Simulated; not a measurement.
# Ge3F2 (fluorine-terminated (110) film, 3 layers): band gap by G0W0 on PBEsol, part 2 of 2

How far does one-shot GW move the PBEsol gap of Ge3F2 (fluorine-terminated (110) film, 3 layers)?

PBEsol, then G0W0 on it, plane waves, PAW. Known limits of the many-body steps: not at the basis limit; coarse mesh for a sheet; no spin-orbit coupling.

So far. Step 3 (The PBEsol band structure): The gap is indirect, with the least direct gap 0.36 eV higher.

## Step 4: G0W0 on the 4×4×1 mesh

Now the one-shot GW correction: screening in the RPA, then the self-energy of the levels asked for. This step takes PAW set soft_1 files.

This step: G0W0 on PBEsol, plane waves, PAW; PAW set soft_1.

input.yaml

```yaml
crystal:
  lattice:
    - [4.000810168, 0.0, 0.0]
    - [0.0, 5.658, 0.0]
    - [0.0, 0.0, 36.8]
  atoms:
    - { symbol: Ge, position: [0.0, 0.0031341128, 0.4458517281] }
    - { symbol: Ge, position: [0.0, 0.7493803981, 0.5] }
    - { symbol: Ge, position: [0.5, 0.5006196019, 0.5] }
    - { symbol: Ge, position: [0.5, 0.2468658872, 0.4458517281] }
    - { symbol: Ge, position: [0.0, 0.0031341128, 0.5541482719] }
    - { symbol: Ge, position: [0.5, 0.2468658872, 0.5541482719] }
    - { symbol: F, position: [0.0, 0.8189139309, 0.4079086255] }
    - { symbol: F, position: [0.5, 0.4310860691, 0.4079086255] }
    - { symbol: F, position: [0.0, 0.8189139309, 0.5920913745] }
    - { symbol: F, position: [0.5, 0.4310860691, 0.5920913745] }
  periodic: [true, true, false]
kpoints:
  mp_grid: { grid: [4, 4, 1] }
hamiltonian:
  xc: pbesol
  pseudopotentials: { kind: paw, paw: { folder: soft_1 }, xc_functional: pbe }
scf:
  occupations: { method: fixed }
  convergence: { dr2_threshold: 1.0e-10 }
gw:
  n_empty_bands: 1228
  ecut_chi: 75.0
  qp_bands: [v3, c3]
  qp_kpoints: band_edges
  screening: { model: contour_deformation }
```

Run with:

```bash
> dft run input.yaml --threads 3 --pin off --max-ram 92160MiB --backend cuda --events-out ev --progress --plain --runs-dir out --devices 1 --max-vram 13GiB
```

Numbers of over 12 decimals in the logs are rounded to 6 here.

What it wrote:

```text
GPUs: using 1 of 1 available (devices: 1).
[...]
GPU FFT provider: cuFFT
GPU libraries: cuBLAS 13.8.2, cuFFT 12.4.0, cuSOLVER 12.3.4
Crystal: 10 atoms, lattice volume = 833.026 Å³
Basis set: ecut = 420 eV, 16365 PW (Γ)
Bands: 68, of which v1, the nominal top of the filled ones, is band 56 counted from 1 (55 counted from 0)
Symmetry: 8 space group operations
[...]
k-points: 9 of 16
[...]
GPU buffer pool allocated for 270000 grid points (all kernels)
[...]
SCF iter   1: F=—  HF=-28724.721005 eV  |F-HF|=—  |Δ(HF+E_count)|=         —  Δρ=3.65e-2  dr2=1.10e1  ethr=3.10e-3  ⟨swp⟩=5.4  Hψ=2510  notcnv=0  defer=83
[...]
SCF iter  12: F=-28721.944605 eV  HF=-28721.944605 eV  |F-HF|=5.57e-10  |Δ(HF+E_count)|=  1.64e-10  Δρ=5.03e-8  dr2=2.71e-11  ethr=1.00e-12  ⟨swp⟩=19.4  Hψ=3306  notcnv=0
SCF 1 converged in 12 iterations: F = -28721.944605 eV  dr2 = 2.71e-11
[...]
the band table was solved once the SCF had ended and its energy, with any forces and stress, was formed, with the checks that follow a solve (3019 applications of the Hamiltonian). They found nothing against the state; the energy, forces and stress were not computed again (output.eigenvalues in the input reference)
[...]
G₀W₀ screening: q 1/9
[... further progress lines ...]
SCF converged after 12 iterations
Free energy (F): -28721.944605 eV
[...]
Internal energy: -28721.944605 eV  (E = F + TS)
E sigma→0 (E₀):  -28721.944605 eV
Fermi energy:    -6.777018 eV
[...]
--- Band table (eV; the first three rows and the last of 9) ---
  k-point 0: bands = [... 52 lower, -8.9310, -8.5611, -7.5357, -6.7770, -5.8384, -5.5608, -5.0060, -4.6385, ... 8 higher]
  k-point 1: bands = [... 52 lower, -8.7313, -8.3075, -7.4967, -7.2493, -6.1703, -5.2322, -5.2209, -4.3306, ... 8 higher]
  k-point 2: bands = [... 52 lower, -8.3417, -7.8589, -7.6152, -7.4576, -6.1702, -5.5378, -5.0304, -4.1287, ... 8 higher]
  k-point 8: bands = [... 52 lower, -8.8030, -8.8030, -8.6961, -8.6961, -5.2495, -5.2495, -3.3494, -3.3494, ... 8 higher]
  ° read free of the cell's end (the report's vacuum.weakly_bound_levels)
--- G₀W₀: contour deformation, 7 samples at zero and on the imaginary axis and 1 off it, 16 q-points, 1228 empty bands' worth ---
  eigenvalues of the whole cell's RPA ε∞ on this k-mesh (on a slab, of 1 + 4πα/V) = 1.1707, 2.4674, 11.8152; static W/v taken at q = 0 is 0.387799
  gw.qp_kpoints: band_edges: 5 of 9 stored k-points solved, in 1 pass; an edge of the gap read off the rows below is read off those points alone
    valence top: of the k-points left out ik 5 came nearest to being solved in a further pass, in band 56 (counted from 1, as in the quasiparticle table): it holds the edge there only if its correction is more favourable than any solved in that band by at least 1.117 eV; those differ by 0.130 eV
    conduction bottom: of the k-points left out ik 3 came nearest to being solved in a further pass, in band 57 (counted from 1, as in the quasiparticle table): it holds the edge there only if its correction is more favourable than any solved in that band by at least 0.538 eV; those differ by 0.403 eV
    ik  band        ε_KS         Σx   Σc(E_QP)       V_xc       Z   E_QP_lin       E_QP  E_QP is
     0    54     -8.5611   -16.2798     1.5159   -14.3939  0.6883    -8.9442    -8.9310  root
     0    55     -7.5357   -18.0254     1.9174   -15.6576  0.6804    -8.0087    -7.9860  root
     0    56     -6.7770   -16.7414     1.1683   -15.2062  0.6987    -7.1558    -7.1439  root
     0    57     -5.8384   -14.1268    -3.4842   -18.3700  0.6986    -5.0084    -5.0793  root
     0    58     -5.5608    -7.4452    -3.7244   -11.4519  0.7063    -5.2718    -5.2784  root
     0    59     -5.0060    -7.9587    -3.6254   -11.9318  0.7035    -4.6482    -4.6584  root
     1    54     -8.3075   -18.5813     2.1205   -16.0430  0.6804    -8.7414    -8.7254  root
     1    55     -7.4967   -18.2139     1.9405   -15.8170  0.6848    -7.9742    -7.9532  root
     1    56     -7.2493   -16.8717     1.4170   -15.0564  0.6931    -7.6621    -7.6476  root
     1    57     -6.1703   -10.9893    -3.4168   -14.9176  0.7040    -5.6290    -5.6588  root
     1    58     -5.2322    -9.9673    -3.5197   -13.9374  0.7008    -4.7623    -4.7817  root
     1    59     -5.2209    -8.2810    -3.6993   -12.3306  0.7032    -4.8594    -4.8706  root
     2    54     -7.8589   -18.2356     2.1230   -15.6323  0.6771    -8.3649    -8.3393  root
     2    55     -7.6152   -18.0480     1.7870   -15.8628  0.6896    -8.0276    -8.0134  root
     2    56     -7.4576   -18.3993     1.9690   -15.9721  0.6860    -7.9367    -7.9158  root
     2    57     -6.1702    -9.9966    -3.3760   -13.7787  0.7027    -5.7486    -5.7642  root
     2    58     -5.5378   -11.1257    -3.4879   -15.1536  0.7025    -4.9660    -4.9977  root
     2    59     -5.0304    -7.9959    -3.6402   -11.9520  0.7006    -4.7056    -4.7145  root
     6    54     -9.5799   -19.7415     3.1923   -15.9726  0.6707   -10.2046   -10.1565  root
     6    55     -8.4031   -19.0377     2.4807   -16.0605  0.6777    -8.9255    -8.8996  root
     6    56     -8.4031   -19.0377     2.4807   -16.0605  0.6777    -8.9255    -8.8996  root
     6    57     -5.1131    -8.9108    -3.5599   -12.8263  0.7003    -4.7459    -4.7574  root
     6    58     -5.1131    -8.9108    -3.5599   -12.8263  0.7003    -4.7459    -4.7574  root
     6    59     -4.4752    -8.4935    -3.6658   -12.5081  0.7022    -4.1158    -4.1264  root
     8    54     -8.8030   -19.1429     2.7181   -15.9027  0.6701    -9.3556    -9.3251  root
     8    55     -8.6961   -17.1936     1.8756   -14.9035  0.6816    -9.1271    -9.1106  root
     8    56     -8.6961   -17.1936     1.8756   -14.9035  0.6816    -9.1271    -9.1106  root
     8    57     -5.2495   -11.3573    -3.3755   -15.2331  0.6990    -4.7237    -4.7492  root
     8    58     -5.2495   -11.3573    -3.3755   -15.2331  0.6990    -4.7237    -4.7492  root
     8    59     -3.3494    -8.0549    -4.0696   -12.5130  0.6878    -2.9461    -2.9610  root
```

The job ended after 1.8 min (1 × NVIDIA H100 80GB HBM3 (shared by 6 runs) with 3 threads of AMD EPYC 7R13 (Zen 3), shared host; peak memory 6.9 GiB).

This step gave:

```yaml
bands_summed: 1284
plane_waves_in_the_screening_matrix: 1193
q_points_in_the_mesh: 16
g0w0_gap_on_the_mesh: 1.380 eV
k_of_the_valence_top: 0, 0, 0
k_of_the_conduction_bottom: 0, -0.5, 0
starting_gap_on_the_mesh: 0.6067 eV
z_at_the_valence_top: 0.6987
z_at_the_conduction_bottom: 0.7027
least_direct_g0w0_gap_on_the_computed_points: 1.865 eV
```

The gap on the mesh goes from 0.61 eV to 1.38 eV, a correction of +0.77 eV. Between the two edge states, bare exchange in place of the xc potential would open the gap by 5.32 eV, and correlation takes back 4.54 eV. The start differs from the 0.58 eV found before because this mesh misses an edge.

Limits: finite bands, cutoff and mesh; coarse mesh for a sheet; no spin-orbit coupling. v1 is the top filled band, c1 the lowest empty one. Levels before and after the correction, in eV, zero at the valence-band top of each column:

|  | conduction bottom | valence top |
| --- | --- | --- |
| Kohn-Sham | 0.61 | 0.00 |
| G0W0 | 1.38 | 0.00 |

|  | level | occupation | energy (eV) |
| --- | --- | --- | --- |
| Kohn-Sham | Γ v3 | 2 | -1.784 |
| Kohn-Sham | Γ v2 | 2 | -0.759 |
| Kohn-Sham | Γ v1 | 2 | 0.000 |
| Kohn-Sham | Γ c1 | 0 | 0.939 |
| Kohn-Sham | Γ c2 | 0 | 1.216 |
| Kohn-Sham | Γ c3 | 0 | 1.771 |
| Kohn-Sham | (0 -0.5 0) v3 | 2 | -1.082 |
| Kohn-Sham | (0 -0.5 0) v2 | 2 | -0.838 |
| Kohn-Sham | (0 -0.5 0) v1 | 2 | -0.681 |
| Kohn-Sham | (0 -0.5 0) c1 | 0 | 0.607 |
| Kohn-Sham | (0 -0.5 0) c2 | 0 | 1.239 |
| Kohn-Sham | (0 -0.5 0) c3 | 0 | 1.747 |
| G0W0 | Γ v3 | 2 | -1.787 |
| G0W0 | Γ v2 | 2 | -0.842 |
| G0W0 | Γ v1 | 2 | 0.000 |
| G0W0 | Γ c1 | 0 | 2.065 |
| G0W0 | Γ c2 | 0 | 1.865 |
| G0W0 | Γ c3 | 0 | 2.485 |
| G0W0 | (0 -0.5 0) v3 | 2 | -1.195 |
| G0W0 | (0 -0.5 0) v2 | 2 | -0.870 |
| G0W0 | (0 -0.5 0) v1 | 2 | -0.772 |
| G0W0 | (0 -0.5 0) c1 | 0 | 1.380 |
| G0W0 | (0 -0.5 0) c2 | 0 | 2.146 |
| G0W0 | (0 -0.5 0) c3 | 0 | 2.429 |

How the two edges are built up, in eV (the quasiparticle level is the starting level plus Σx plus Σc less Vxc):

| run | edge | start | Σx | Σc | Vxc | Z | QP |
| --- | --- | --- | --- | --- | --- | --- | --- |
| G0W0 | valence top | -6.78 | -16.74 | 1.17 | -15.21 | 0.70 | -7.14 |
| G0W0 | conduction bottom | -6.17 | -10.00 | -3.38 | -13.78 | 0.70 | -5.76 |

The mesh misses an edge: the PBEsol gap is 0.61 eV on it and 0.58 eV over path and its own mesh together. Taking the shift of +0.77 eV as rigid gives 1.35 eV for the zone.

## Step 5: What spin-orbit coupling does to the gap

Spin-orbit coupling can split or shift the edges; a non-collinear run measures by how much.

This step: DFT, PBEsol with spin-orbit coupling, plane waves, PAW; PAW set soft_1.

input.yaml, as its differences from that of step 4:

```diff
@@ -18,14 +18,28 @@
 kpoints:
-  mp_grid: { grid: [4, 4, 1] }
+  mp_grid: { grid: [6, 4, 1] }
+  band_path:
+    path:
+      - [0.0, 0.0, 0.0]
+      - [0.5, 0.0, 0.0]
+      - [0.5, 0.5, 0.0]
+      - [0.0, 0.5, 0.0]
+      - [0.0, 0.35, 0.0]
+      - [0.0, 0.1, 0.0]
+    npoints: 1
 hamiltonian:
   xc: pbesol
-  pseudopotentials: { kind: paw, paw: { folder: soft_1 }, xc_functional: pbe }
+  pseudopotentials: { kind: paw_fr, paw: { folder: soft_1 }, xc_functional: pbe }
 scf:
-  occupations: { method: fixed }
-  convergence: { dr2_threshold: 1.0e-10 }
-gw:
-  n_empty_bands: 1228
-  ecut_chi: 75.0
-  qp_bands: [v3, c3]
-  qp_kpoints: band_edges
-  screening: { model: contour_deformation }
+  occupations: { method: fermi_dirac, width: 0.02 }
+  n_extra_bands: 14
+magnetization:
+  noncollinear: true
+  spin_orbit: true
+output:
+  eigenvalues: true
+  forces: true
+  stress: true
+  write_density: true
+  write_potential: true
+  elf: true
+  volumetric_format: npy
```

What it wrote:

```text
[...]
GPUs: using 1 of 1 available (devices: 1).
[...]
non-collinear run that drives no moment, with spin-orbit: no starting moment large enough to seed its density (crystal.atoms[].spin), no starting occupations that ask for one, no magnetisation constraint and no magnetic field, so the semilocal B_xc is pinned to zero
[...]
GPU FFT provider: cuFFT
GPU libraries: cuBLAS 13.8.2, cuFFT 12.4.0, cuSOLVER 12.3.4
Crystal: 10 atoms, lattice volume = 833.026 Å³
Basis set: ecut = 420 eV, 16365 PW (Γ), exchange–correlation on 54×80×500 points (8 copies of the dense FFT grid, shifted against one another)
Bands: 126, of which v1, the nominal top of the filled ones, is band 112 counted from 1 (111 counted from 0)
Symmetry: 8 space group operations + 8 with time reversal
[...]
k-points: 12 of 24
Projection manifold: j_resolved (fully-relativistic pseudo-atomic orbitals)
[...]
GPU buffer pool allocated for 270000 grid points (all kernels)
[...]
SCF iter   1: F=—  HF=-28725.430678 eV  |F-HF|=—  |Δ(HF+E_count)|=         —  Δρ=3.64e-2  dr2=1.09e1  dr2_m=0.00e0 (ungated)  ethr=3.10e-3  |M|=0.00e0 ∫|m|=0.00e0 μB  |m|>n=0.0e0 m-floor=0.0e0 τ_xc=0.0e0  β_m=0.30  ⟨swp⟩=8.4  Hψ=4371  notcnv=0  defer=10
[...]
spin=Noncollinear: Resta preconditioning applied to the charge; magnetization (m_x, m_y, m_z) channels mix plain (no charge-response kernel on spin).
[...]
site 7: m = (+0.0000, +0.0000, +0.0000) μB, |m| = 0.0000 μB  (R = 0.72 Å)
  site 8: m = (+0.0000, +0.0000, +0.0000) μB, |m| = 0.0000 μB  (R = 0.72 Å)
  site 9: m = (+0.0000, +0.0000, +0.0000) μB, |m| = 0.0000 μB  (R = 0.72 Å)
Free energy (F): -28722.656268 eV
[...]
Internal energy: -28722.656268 eV  (E = F + TS)
E sigma→0 (E₀):  -28722.656268 eV
Entropy (-TS):   -0.000000 eV (-0.000 meV/atom)
Fermi energy:    -6.492292 eV
[...]
--- Forces (eV/Å), atoms counted from 1 ---
  atom   1  Ge    -0.00000000    -0.00376049     0.00151993
  atom   2  Ge    -0.00000000     0.00370753     0.00000000
  atom   3  Ge     0.00000000    -0.00370753    -0.00000000
  atom   4  Ge     0.00000000     0.00376049     0.00151993
  atom   5  Ge    -0.00000000    -0.00376049    -0.00151993
  atom   6  Ge     0.00000000     0.00376049    -0.00151993
  atom   7  F     -0.00000000    -0.00006652    -0.00102125
  atom   8  F      0.00000000     0.00006652    -0.00102125
  atom   9  F     -0.00000000    -0.00006652     0.00102125
  atom  10  F      0.00000000     0.00006652     0.00102125
  max |Σ_I F_I| component: 8.67e-19 eV/Å
--- 2D stress c σ (N/m, compression-positive) ---
        2.452804      -0.000000       0.000000
       -0.000000       0.629640       0.000000
        0.000000       0.000000       0.000000
  P = ½ c Tr σ = 1.5412 N/m
--- Band table (eV; the first three rows and the last of 12) ---
  k-point 0: bands = [... 108 lower, -7.5468, -7.5468, -6.7887, -6.7887, -5.8429, -5.8429, -5.5649, -5.5649, ... 10 higher]
  k-point 1: bands = [... 108 lower, -7.5058, -7.5058, -7.2594, -7.2594, -6.1742, -6.1742, -5.2416, -5.2416, ... 10 higher]
  k-point 2: bands = [... 108 lower, -7.6376, -7.6376, -7.4523, -7.4523, -6.1734, -6.1734, -5.5417, -5.5417, ... 10 higher]
  k-point 11: bands = [... 108 lower, -8.6862, -8.6862, -8.6862, -8.6862, -5.2581, -5.2581, -5.2581, -5.2581, ... 10 higher]
[key lines of the parts left out:]
SCF converged after 9 iterations
Magnetization: |M| = 0.0000 μB,  M = (+0.0000, +0.0000, +0.0000) μB
```

Wall time 12 s (1 × NVIDIA H100 80GB HBM3 (shared by 6 runs) with 3 threads); peak memory 2.3 GiB; 23 s of CPU time.

This step gave:

| Item | Value |
| --- | --- |
| gap | 0.5818 eV |
| valence top at | Γ |
| conduction bottom at | k = (0.000, 0.350, 0.000) |
| least direct gap | 0.9409 eV |
| cell height | 36.8 Å |
| thickness between outer atoms | 6.778 Å |
| ionisation potential (top face) | 6.789 eV |
| electron affinity (top face) | 6.207 eV |

The gap is that of PBEsol.

With spin-orbit coupling the PBEsol gap goes from 0.581 eV to 0.582 eV, a change of +0.001 eV, read at the same corners and edge points and on the mesh. Added to the G0W0 gap, 1.354 eV (1.380 eV on the mesh, less 0.026 eV for edges off it), it gives 1.355 eV.

## Step 6: What came out

- PBEsol gap: 0.58 eV, indirect
- G0W0 gap on the mesh: 1.38 eV, from k = Γ to k = (0.000, -0.500, 0.000)
- G0W0 gap over the zone (rigid shift): 1.35 eV
- with the spin-orbit change: 1.35 eV
- GW settings: 4×4×1 mesh, 1228 empty bands, screening to 75 eV, PAW set soft_1 files
- known limits: not at the basis limit; coarse mesh for a sheet

**Reading.** G0W0 changes the gap by +0.77 eV, from 0.61 eV to 1.38 eV on the mesh: the valence edge shifts by −0.37 eV and the conduction edge by +0.41 eV on the run's own scale; in a sheet such absolute shifts are far from their band limit. Z is 0.70 and 0.70 at the edges. The GW step took 1.8 min, about 10 times the 10 s of the PBEsol step. The run is at finite bands, cutoff and mesh; with a second rung (552 bands and 41 eV gave 1.24 eV, 1284 bands and 75 eV 1.38 eV), a line in one over the bands estimates the limit at 1.49 eV on this mesh. In a film the band edges may be surface states, so its gap need not approach the bulk's. At these cutoffs the gaps of films stand short of the band limit, often by tenths of an eV, while the trend with thickness is less touched. The mesh in the plane is coarse for a sheet; gap and any exciton binding can still move on denser ones.

[Paths, hosts, dates, memory and timing lines, banners, echoed tables and standing remarks are left out of the program output.]

[Logs are printed without paths, hosts, clocks, repeated set-up lines and the standing remarks that a program may print on its own settings, such as how far it seeks lower states.]

[Runs of the session that timed out or met a known fault of the program may be left out.]

[Cells called generated may have been cut or substituted from an entry of the Crystallography Open Database or the Materials Project.]

[Hosts, paths, dates, database ids (printed as entryN), source tags and the programs' standing remarks are cut or masked in the printed files.]
